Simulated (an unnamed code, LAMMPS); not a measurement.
# A ladder of settings on glassy 69SiO2-19Al2O3-6SrO-6Li2O (mol %) (106 atoms), part 2 of 4

Aim: see how far forces, energy, pressure and gap of glassy 69SiO2-19Al2O3-6SrO-6Li2O (mol %) (106 atoms) move when the settings change, and what each change costs. A setting counts as converged where the r.m.s. difference of forces stays under 1 % of the r.m.s. force.

unnamed code; Kohn-Sham DFT, PBE, PAW (set soft_2), plane waves.

The cell: 22 Si, 12 Al, 2 Sr, 4 Li and 66 O. The quench rate of 50 K/ps is many orders above laboratory rates. The starting topology of bonds comes from the classical model. Only the Γ point is sampled in the main run, in a cell whose shortest periodic width is 11 Å.

So far. Step 4 (Functional r2SCAN (500 eV)): Forces differ from the reference by 128 meV/Å r.m.s., 10 % of their size; the pressure by -4.5 GPa and the gap by +0.54 eV. It took 60 s and 10 cycles; the reference's time can't be set against it, since the two runs asked for unlike analyses.

**5. Support functions low**

With localised support functions most steps grow linearly with size, though the diagonalisation grows faster unless the density matrix is cut; this run measures error and cost at this size.

This step: Kohn-Sham DFT, PBE, PAW (set soft_2), localised support functions (low) (unnamed code).

The input, input.yaml:

```yaml
crystal:
  lattice:
    - [11.2565, 0.0, 0.0]
    - [0.0, 11.2565, 0.0]
    - [0.0, 0.0, 11.2565]
  atoms:
    [... the 106 atom lines of step 3 ...]
kpoints:
  mp_grid: { grid: [1, 1, 1] }
hamiltonian:
  xc: pbe
scf:
  occupations: { method: fixed }
  eigensolver: { kind: { support_functions: { accuracy: low } } }
  max_iter: 150
output:
  forces: true
  stress: true
  populations: true
  dos:
    method: { smearing: { sigma: 0.08 } }
    de: 0.1
    projected: { site_lists: { Al: [Al], Li: [Li], O: [O], Si: [Si], Sr: [Sr] } }
  eigenvalues: true
```

Run with:

```sh
dft run input.yaml --threads 4 --pin off --max-ram 8192MiB --backend cpu --events-out ev --progress --plain --runs-dir out
```

Output:

```text
Warning: scf.eigensolver.kind.support_functions: disabling space-group detection — the functions' gradient is summed over unrotated k-points, so no spatial operation reduces the k-mesh or symmetrises the density; time reversal is kept, so that k and −k are solved as one point where they differ and the mesh holds both, and exact exchange and, on two spinor components, a DFT+U term hold to it where the run has them: [...]
settings of this run that can trade accuracy for cost: scf.eigensolver.kind.support_functions; scf.eigensolver.kind.support_functions.accuracy: low [...]
[...]
Crystal: 106 atoms, lattice volume = 1426.298 Å³
Basis set: ecut = 420 eV, 27825 PW (Γ), exchange–correlation on 180×180×180 points (8 copies of the dense FFT grid, shifted against one another)
Bands: 332, of which v1, the nominal top of the filled ones, is band 276 counted from 1 (275 counted from 0)
Symmetry: 1 space group operations
k-points: 1
[...]
SCF iter   1: F=—  HF=-65910.384692 eV  |F-HF|=—  |Δ(HF+E_count)|=         —  Δρ=1.16e-1  dr2=2.04e2  ethr=1.00e-1
[...]
SCF iter  12: F=—  HF=-65914.373491 eV  |F-HF|=—  |Δ(HF+E_count)|=   3.18e-3  Δρ=5.21e-5  dr2=5.04e-5  ethr=2.22e-8  κ⁻¹=7.3e-5(r=7)
SCF iter  13: F=-65914.375837 eV  HF=-65914.375839 eV  |F-HF|=1.96e-6  |Δ(HF+E_count)|=   2.35e-3  Δρ=2.00e-5  dr2=9.20e-6  ethr=9.12e-9
SCF 1 converged in 13 iterations: F = -65914.410797 eV  dr2 = 9.20e-6
[...]
output.dos: on the support functions the solved levels are converged up to 6.903 eV from the Fermi level, so that the curves end at 6.417 eV, below the run's highest bands: a larger scf.n_extra_bands or scf.max_iter (beside forces or a stress its default or more) can extend them
SCF converged after 13 iterations
Stability not checked: this state was not tested for a lower state beside it, because the mixer in use, unlike msr1, does not test its closes by its own steps (another_mixer; see scf.mixing.algorithm and scf.lower_state_search)
Free energy (F): -65914.410797 eV
[...]
Internal energy: -65914.410797 eV  (E = F + TS)
E sigma→0 (E₀):  -65914.410797 eV
Fermi energy:    3.925056 eV
[...]
Σ components = -65914.410797   (vs F -65914.410797, Δ=0.00e0)
--- Forces (eV/Å), atoms counted from 1 ---
  atom   1  Si     1.71097768     3.29622279    -1.53028344
  atom   2  Si    -0.14523087    -0.80070955     1.04692320
  atom   3  Si     3.41433383     0.18468748     0.49314229
  atom   4  Si    -0.96050303     3.76158718     2.26836120
[...]
atom 106  O     -1.11963370    -2.71065678    -0.43436108
  max |Σ_I F_I| component: 4.14e-3 eV/Å
--- Stress (GPa, compression-positive) ---
        4.615866      -0.438351      -0.362911
       -0.438356       7.397171      -0.650778
       -0.362910      -0.650774       4.225124
  P = ⅓ Tr σ = 5.4127 GPa (54.127 kbar)
--- Band table (eV) ---
[...]
--- Löwdin populations: 106 sites ---
  site symbol       q [e]
     0     Si      2.2612
     1     Si      2.2144
     2     Si      2.2584
[...]
105      O      6.7676
  spilling = 0.012062 (of n_electrons = 552.000000)
[...]
```

The job ended after 3.2 min (4 threads of Arm Neoverse V2, shared host; peak memory 4.2 GiB).

The program notes that the band table was not solved further than the SCF left it and it switched symmetry off.

Keys that differ from the reference: support_functions.accuracy = "low" and scf.max_iter = 150.

Forces differ from the reference by 0.82 meV/Å r.m.s., 0.064 % of their size, well within a tolerance of 1 %; the energy by -4.8 meV/atom. It took 3.2 min and 13 cycles; the reference's time can't be set against it, since the two runs asked for unlike analyses.

**6. Cutoff 500 eV**

The basis is enlarged, to see how much basis error the reference still holds. It goes from 420 to 500 eV.

This step: Kohn-Sham DFT, PBE, PAW (set soft_2), plane waves (unnamed code).

input.yaml, the sections that differ from step 5:

```yaml
scf:
  occupations: { method: fixed }
output:
  forces: true
  stress: true
  populations: true
  dos:
    method: { smearing: { sigma: 0.1 } }
    de: 0.1
    projected: { site_lists: { Al: [Al], Li: [Li], O: [O], Si: [Si], Sr: [Sr] } }
  eigenvalues: true
basis:
  ecutwfc: "500 eV"
# crystal, kpoints, hamiltonian: as in step 5
```

Output:

```text
[...]
Crystal: 106 atoms, lattice volume = 1426.298 Å³
Basis set: ecut = 500 eV, 36257 PW (Γ), exchange–correlation on 180×180×180 points (8 copies of the dense FFT grid, shifted against one another)
Bands: 382, of which v1, the nominal top of the filled ones, is band 276 counted from 1 (275 counted from 0)
Symmetry: 1 space group operations
[...]
k-points: 1
[...]
SCF iter   1: F=—  HF=-65914.247321 eV  |F-HF|=—  |Δ(HF+E_count)|=         —  Δρ=2.38e-3  dr2=1.18e-1  ethr=1.77e-3  ⟨swp⟩=5.0  Hψ=1503  notcnv=0  defer=102
[...]
SCF iter   8: F=—  HF=-65914.242029 eV  |F-HF|=—  |Δ(HF+E_count)|=   1.27e-6  Δρ=7.45e-6  dr2=7.13e-7  ethr=5.13e-10  ⟨swp⟩=2.0  Hψ=510  notcnv=0  defer=102
SCF iter   9: F=-65914.242029 eV  HF=-65914.242029 eV  |F-HF|=2.70e-8  |Δ(HF+E_count)|=   1.57e-7  Δρ=1.87e-6  dr2=4.92e-8  ethr=1.81e-11  ⟨swp⟩=22.0  Hψ=2837  notcnv=0
SCF 1 converged in 9 iterations: F = -65914.242029 eV  dr2 = 4.92e-8
[...]
SCF converged after 9 iterations
Free energy (F): -65914.242029 eV
[...]
Internal energy: -65914.242029 eV  (E = F + TS)
E sigma→0 (E₀):  -65914.242029 eV
Fermi energy:    3.925017 eV
[...]
Σ components = -65914.242029   (vs F -65914.242029, Δ=0.00e0)
--- Forces (eV/Å), atoms counted from 1 ---
  atom   1  Si     1.70932240     3.29581867    -1.53190446
  atom   2  Si    -0.14457972    -0.79853335     1.04621148
  atom   3  Si     3.41317064     0.18490731     0.49292562
  atom   4  Si    -0.95962171     3.76031991     2.26695890
[...]
atom 106  O     -1.11978022    -2.71035807    -0.43446113
  max |Σ_I F_I| component: 5.45e-5 eV/Å
--- Stress (GPa, compression-positive) ---
        4.624973      -0.437593      -0.363000
       -0.437598       7.405127      -0.651166
       -0.362999      -0.651162       4.233002
  P = ⅓ Tr σ = 5.4210 GPa (54.210 kbar)
--- Band table (eV) ---
[...]
--- Löwdin populations: 106 sites ---
  site symbol       q [e]
     0     Si      2.2616
     1     Si      2.2148
     2     Si      2.2587
[...]
105      O      6.7672
  spilling = 0.012085 (of n_electrons = 552.000000)
```

The job ended after 29 s (4 threads; peak memory 2.4 GiB; 1.9 min of CPU time).

Forces differ from the reference by 0.60 meV/Å r.m.s., 0.046 % of their size, well within a tolerance of 1 %; the energy by -3.2 meV/atom.

**7. Cutoff 600 eV**

A higher cutoff tests whether the basis of the reference is converged. It goes from 420 to 600 eV.

Changes to input.yaml since step 6:

```diff
@@ -18,3 +18,3 @@
   dos:
-    method: { smearing: { sigma: 0.1 } }
+    method: { smearing: { sigma: 0.08 } }
     de: 0.1
@@ -23,2 +23,2 @@
 basis:
-  ecutwfc: "500 eV"
+  ecutwfc: "600 eV"
```

Output:

```text
[...]
Crystal: 106 atoms, lattice volume = 1426.298 Å³
Basis set: ecut = 600 eV, 47497 PW (Γ), exchange–correlation on 180×180×180 points (8 copies of the dense FFT grid, shifted against one another)
Bands: 382, of which v1, the nominal top of the filled ones, is band 276 counted from 1 (275 counted from 0)
Symmetry: 1 space group operations
[...]
k-points: 1
[...]
SCF iter   1: F=—  HF=-65914.303887 eV  |F-HF|=—  |Δ(HF+E_count)|=         —  Δρ=2.32e-3  dr2=1.18e-1  ethr=1.77e-3  ⟨swp⟩=5.0  Hψ=1503  notcnv=0  defer=102
[...]
SCF iter   8: F=—  HF=-65914.291078 eV  |F-HF|=—  |Δ(HF+E_count)|=   1.32e-6  Δρ=7.45e-6  dr2=7.10e-7  ethr=5.09e-10  ⟨swp⟩=2.0  Hψ=510  notcnv=0  defer=102
SCF iter   9: F=-65914.291079 eV  HF=-65914.291079 eV  |F-HF|=2.55e-8  |Δ(HF+E_count)|=   1.56e-7  Δρ=1.90e-6  dr2=5.01e-8  ethr=1.81e-11  ⟨swp⟩=21.0  Hψ=2811  notcnv=0
SCF 1 converged in 9 iterations: F = -65914.291079 eV  dr2 = 5.01e-8
[...]
SCF converged after 9 iterations
Free energy (F): -65914.291079 eV
[...]
Internal energy: -65914.291079 eV  (E = F + TS)
E sigma→0 (E₀):  -65914.291079 eV
Fermi energy:    3.924843 eV
[...]
Σ components = -65914.291079   (vs F -65914.291079, Δ=0.00e0)
--- Forces (eV/Å), atoms counted from 1 ---
  atom   1  Si     1.70952494     3.29605909    -1.53193824
  atom   2  Si    -0.14465865    -0.79868708     1.04617105
  atom   3  Si     3.41330711     0.18471416     0.49292206
  atom   4  Si    -0.95963871     3.76053850     2.26705374
[...]
atom 106  O     -1.11959426    -2.71054068    -0.43422052
  max |Σ_I F_I| component: 6.16e-5 eV/Å
--- Stress (GPa, compression-positive) ---
        4.617337      -0.437604      -0.362980
       -0.437609       7.397477      -0.651100
       -0.362978      -0.651097       4.225421
  P = ⅓ Tr σ = 5.4134 GPa (54.134 kbar)
--- Band table (eV) ---
[...]
--- Löwdin populations: 106 sites ---
  site symbol       q [e]
     0     Si      2.2614
     1     Si      2.2146
     2     Si      2.2586
[...]
105      O      6.7674
  spilling = 0.012073 (of n_electrons = 552.000000)
```

Wall time 35 s (4 threads); peak memory 2.8 GiB; 2.3 min of CPU time.

Forces differ from the reference by 0.57 meV/Å r.m.s., 0.044 % of their size, well within a tolerance of 1 %; the energy by -3.7 meV/atom.

**8. Functional BLYP**

BLYP pairs Becke exchange with LYP correlation, a common choice for molecules and liquids; it tends to underbind solids.

This step: Kohn-Sham DFT, BLYP, PAW (set soft_2), plane waves (unnamed code).

input.yaml, the sections that differ from step 7:

```yaml
hamiltonian:
  xc: blyp
output:
  forces: true
  stress: true
  populations: true
  dos:
    method: { smearing: { sigma: 0.1 } }
    de: 0.1
    projected: { site_lists: { Al: [Al], Li: [Li], O: [O], Si: [Si], Sr: [Sr] } }
  eigenvalues: true
# crystal, kpoints, scf: as in step 7
# basis: removed
```

Output:

```text
[...]
Crystal: 106 atoms, lattice volume = 1426.298 Å³
Basis set: ecut = 420 eV, 27825 PW (Γ), exchange–correlation on 160×160×160 points (8 copies of the dense FFT grid, shifted against one another)
Bands: 382, of which v1, the nominal top of the filled ones, is band 276 counted from 1 (275 counted from 0)
Symmetry: 1 space group operations
[...]
k-points: 1
[...]
SCF iter   1: F=—  HF=-66198.755195 eV  |F-HF|=—  |Δ(HF+E_count)|=         —  Δρ=1.46e-2  dr2=1.96e0  ethr=1.77e-3  ⟨swp⟩=5.0  Hψ=1501  notcnv=0  defer=101
[...]
SCF iter   9: F=—  HF=-66198.168176 eV  |F-HF|=—  |Δ(HF+E_count)|=   5.02e-7  Δρ=7.08e-6  dr2=5.83e-7  ethr=2.58e-10  ⟨swp⟩=2.0  Hψ=530  notcnv=0  defer=100
SCF iter  10: F=-66198.168176 eV  HF=-66198.168176 eV  |F-HF|=4.37e-9  |Δ(HF+E_count)|=   8.00e-8  Δρ=1.33e-6  dr2=2.92e-8  ethr=1.81e-11  ⟨swp⟩=18.0  Hψ=2822  notcnv=0
SCF 1 converged in 10 iterations: F = -66198.168176 eV  dr2 = 2.92e-8
[...]
SCF converged after 10 iterations
Free energy (F): -66198.168176 eV
[...]
Internal energy: -66198.168176 eV  (E = F + TS)
E sigma→0 (E₀):  -66198.168176 eV
Fermi energy:    4.192903 eV
[...]
Σ components = -66198.168176   (vs F -66198.168176, Δ=0.00e0)
--- Forces (eV/Å), atoms counted from 1 ---
  atom   1  Si     1.64502409     3.28329270    -1.61242373
  atom   2  Si    -0.14372292    -0.70984920     1.00306130
  atom   3  Si     3.42276091     0.28488361     0.55594248
  atom   4  Si    -0.99029062     3.75364546     2.23396740
[...]
atom 106  O     -1.12143911    -2.68240893    -0.40606944
  max |Σ_I F_I| component: 9.65e-5 eV/Å
--- Stress (GPa, compression-positive) ---
        6.000564      -0.436490      -0.373680
       -0.436479       8.939707      -0.599106
       -0.373683      -0.599116       5.621721
  P = ⅓ Tr σ = 6.8540 GPa (68.540 kbar)
--- Band table (eV) ---
[...]
--- Löwdin populations: 106 sites ---
  site symbol       q [e]
     0     Si      2.2372
     1     Si      2.1927
     2     Si      2.2338
[...]
105      O      6.7796
  spilling = 0.011793 (of n_electrons = 552.000000)
```

It took 24 s on 4 threads; peak memory 1.9 GiB.

Forces differ from the reference by 36 meV/Å r.m.s., 2.8 % of their size; the pressure by +1.4 GPa and the gap by +0.039 eV.

**9. K-mesh 2×2×2**

A denser mesh tests the sampling of the Brillouin zone.

This step: Kohn-Sham DFT, PBE, PAW (set soft_2), plane waves (unnamed code).

input.yaml, the sections that differ from step 8:

```yaml
kpoints:
  mp_grid: { grid: [2, 2, 2] }
hamiltonian:
  xc: pbe
output:
  forces: true
  stress: true
  populations: true
  dos:
    method: { smearing: { sigma: 0.08 } }
    de: 0.1
    projected: { site_lists: { Al: [Al], Li: [Li], O: [O], Si: [Si], Sr: [Sr] } }
  eigenvalues: true
# crystal, scf: as in step 8
```

Output:

```text
[...]
Crystal: 106 atoms, lattice volume = 1426.298 Å³
Basis set: ecut = 420 eV, 27825 PW (Γ), exchange–correlation on 160×160×160 points (8 copies of the dense FFT grid, shifted against one another)
Bands: 382, of which v1, the nominal top of the filled ones, is band 276 counted from 1 (275 counted from 0)
Symmetry: 1 space group operations
[...]
k-points: 8
[...]
SCF iter   1: F=—  HF=-65913.978450 eV  |F-HF|=—  |Δ(HF+E_count)|=         —  Δρ=2.21e-3  dr2=1.15e-1  ethr=1.77e-3  ⟨swp⟩=5.0  Hψ=12043  notcnv=0  defer=820
[...]
SCF iter   8: F=—  HF=-65913.969227 eV  |F-HF|=—  |Δ(HF+E_count)|=   1.35e-6  Δρ=7.07e-6  dr2=6.41e-7  ethr=4.85e-10  ⟨swp⟩=2.0  Hψ=4409  notcnv=0  defer=815
SCF iter   9: F=-65913.969227 eV  HF=-65913.969227 eV  |F-HF|=1.40e-8  |Δ(HF+E_count)|=   1.53e-7  Δρ=2.05e-6  dr2=5.52e-8  ethr=1.81e-11  ⟨swp⟩=18.2  Hψ=23082  notcnv=0
SCF 1 converged in 9 iterations: F = -65913.969227 eV  dr2 = 5.52e-8
[...]
SCF converged after 9 iterations
Free energy (F): -65913.969227 eV
[...]
Internal energy: -65913.969227 eV  (E = F + TS)
E sigma→0 (E₀):  -65913.969227 eV
Fermi energy:    3.920866 eV
[...]
Σ components = -65913.969227   (vs F -65913.969227, Δ=0.00e0)
--- Forces (eV/Å), atoms counted from 1 ---
  atom   1  Si     1.70987842     3.29527939    -1.52854485
  atom   2  Si    -0.14357070    -0.80075889     1.04111435
  atom   3  Si     3.41052079     0.18240659     0.49297025
  atom   4  Si    -0.95774191     3.76209309     2.26757894
[...]
atom 106  O     -1.12045266    -2.70997439    -0.43454198
  max |Σ_I F_I| component: 8.36e-5 eV/Å
--- Stress (GPa, compression-positive) ---
        4.613048      -0.437041      -0.362118
       -0.437046       7.392702      -0.652566
       -0.362116      -0.652563       4.227780
  P = ⅓ Tr σ = 5.4112 GPa (54.112 kbar)
--- Band table (eV; the first three rows and the last of 8) ---
[...]
--- Löwdin populations: 106 sites ---
  site symbol       q [e]
     0     Si      2.2609
     1     Si      2.2137
     2     Si      2.2580
[...]
105      O      6.7682
  spilling = 0.012021 (of n_electrons = 552.000000)
```

It took 3.7 min on 4 threads; peak memory 6 GiB.

The program notes that it cut back its work space to fit the memory limit.

Forces differ from the reference by 2.6 meV/Å r.m.s., 0.20 % of their size, well within a tolerance of 1 %; the energy by -0.66 meV/atom. It took 3.7 min and 9 cycles; the reference's time can't be set against it, since the two runs asked for unlike analyses.

**10. Own harder PAW set (930 eV)**

Another set of potentials is tried, to see how much of the result hangs on them. The valence count goes from 552 to 648 electrons, so the frozen core changes too. Besides, the cutoff goes from 420 to 930 eV.

This step: Kohn-Sham DFT, PBE, PAW (dft set), plane waves (unnamed code).

input.yaml, the sections that differ from step 9:

```yaml
kpoints:
  mp_grid: { grid: [1, 1, 1] }
hamiltonian:
  xc: pbe
  pseudopotentials: { kind: paw, source: dft }
output:
  forces: true
  stress: true
  populations: true
  dos:
    method: { smearing: { sigma: 0.1 } }
    de: 0.1
    projected: { site_lists: { Al: [Al], Li: [Li], O: [O], Si: [Si], Sr: [Sr] } }
  eigenvalues: true
# crystal, scf: as in step 9
```

Output:

```text
[...]
Crystal: 106 atoms, lattice volume = 1426.298 Å³
Basis set: ecut = 930 eV, 91911 PW (Γ), exchange–correlation on 256×256×256 points (8 copies of the dense FFT grid, shifted against one another)
Bands: 430, of which v1, the nominal top of the filled ones, is band 324 counted from 1 (323 counted from 0)
Symmetry: 1 space group operations
[...]
k-points: 1
[...]
SCF iter   1: F=—  HF=-88706.637601 eV  |F-HF|=—  |Δ(HF+E_count)|=         —  Δρ=1.14e-1  dr2=2.05e2  ethr=3.10e-3  ⟨swp⟩=6.0  Hψ=1698  notcnv=0  defer=104
[...]
SCF iter  12: F=—  HF=-88636.206263 eV  |F-HF|=—  |Δ(HF+E_count)|=   1.72e-6  Δρ=6.62e-6  dr2=4.71e-7  ethr=1.99e-10  ⟨swp⟩=2.0  Hψ=597  notcnv=0  defer=104
SCF iter  13: F=-88636.206263 eV  HF=-88636.206263 eV  |F-HF|=1.67e-8  |Δ(HF+E_count)|=   1.32e-8  Δρ=1.15e-6  dr2=2.16e-8  ethr=1.54e-11  ⟨swp⟩=20.0  Hψ=3511  notcnv=0
SCF 1 converged in 13 iterations: F = -88636.206263 eV  dr2 = 2.16e-8
[...]
SCF converged after 13 iterations
Free energy (F): -88636.206263 eV
[...]
Internal energy: -88636.206263 eV  (E = F + TS)
E sigma→0 (E₀):  -88636.206263 eV
Fermi energy:    4.199326 eV
[...]
Σ components = -88636.206263   (vs F -88636.206263, Δ=0.00e0)
--- Forces (eV/Å), atoms counted from 1 ---
  atom   1  Si     1.71221292     3.29940768    -1.53552002
  atom   2  Si    -0.14832024    -0.79805227     1.04191823
  atom   3  Si     3.40679043     0.19162740     0.49236316
  atom   4  Si    -0.96168816     3.75370017     2.27154883
[...]
atom 106  O     -1.12012330    -2.70644474    -0.43188855
  max |Σ_I F_I| component: 6.11e-6 eV/Å
--- Stress (GPa, compression-positive) ---
        4.569281      -0.437792      -0.365823
       -0.437792       7.350126      -0.649708
       -0.365823      -0.649708       4.174552
  P = ⅓ Tr σ = 5.3647 GPa (53.647 kbar)
--- Band table (eV) ---
[...]
--- Löwdin populations: 106 sites ---
  site symbol       q [e]
     0     Si      2.2067
     1     Si      2.1613
     2     Si      2.2038
[...]
105      O      6.8037
  spilling = 0.009942 (of n_electrons = 648.000000)
```

Wall time 93 s (4 threads); peak memory 6.1 GiB.

Keys that differ from the reference: hamiltonian.pseudopotentials.kind = "paw" and hamiltonian.pseudopotentials.source = "dft".

Forces differ from the reference by 7.2 meV/Å r.m.s., 0.56 % of their size; the pressure by -0.042 GPa. It took 93 s and 13 cycles; the reference's time can't be set against it, since the two runs asked for unlike analyses.

(Continued in part 3 of 4.)

[Logs are printed without paths, hosts, clocks, repeated set-up lines and the standing remarks that a program may print on its own settings, such as how far it seeks lower states.]

[Hosts, paths, dates, database ids (printed as entryN), source tags and the programs' standing remarks are cut or masked in the printed files.]
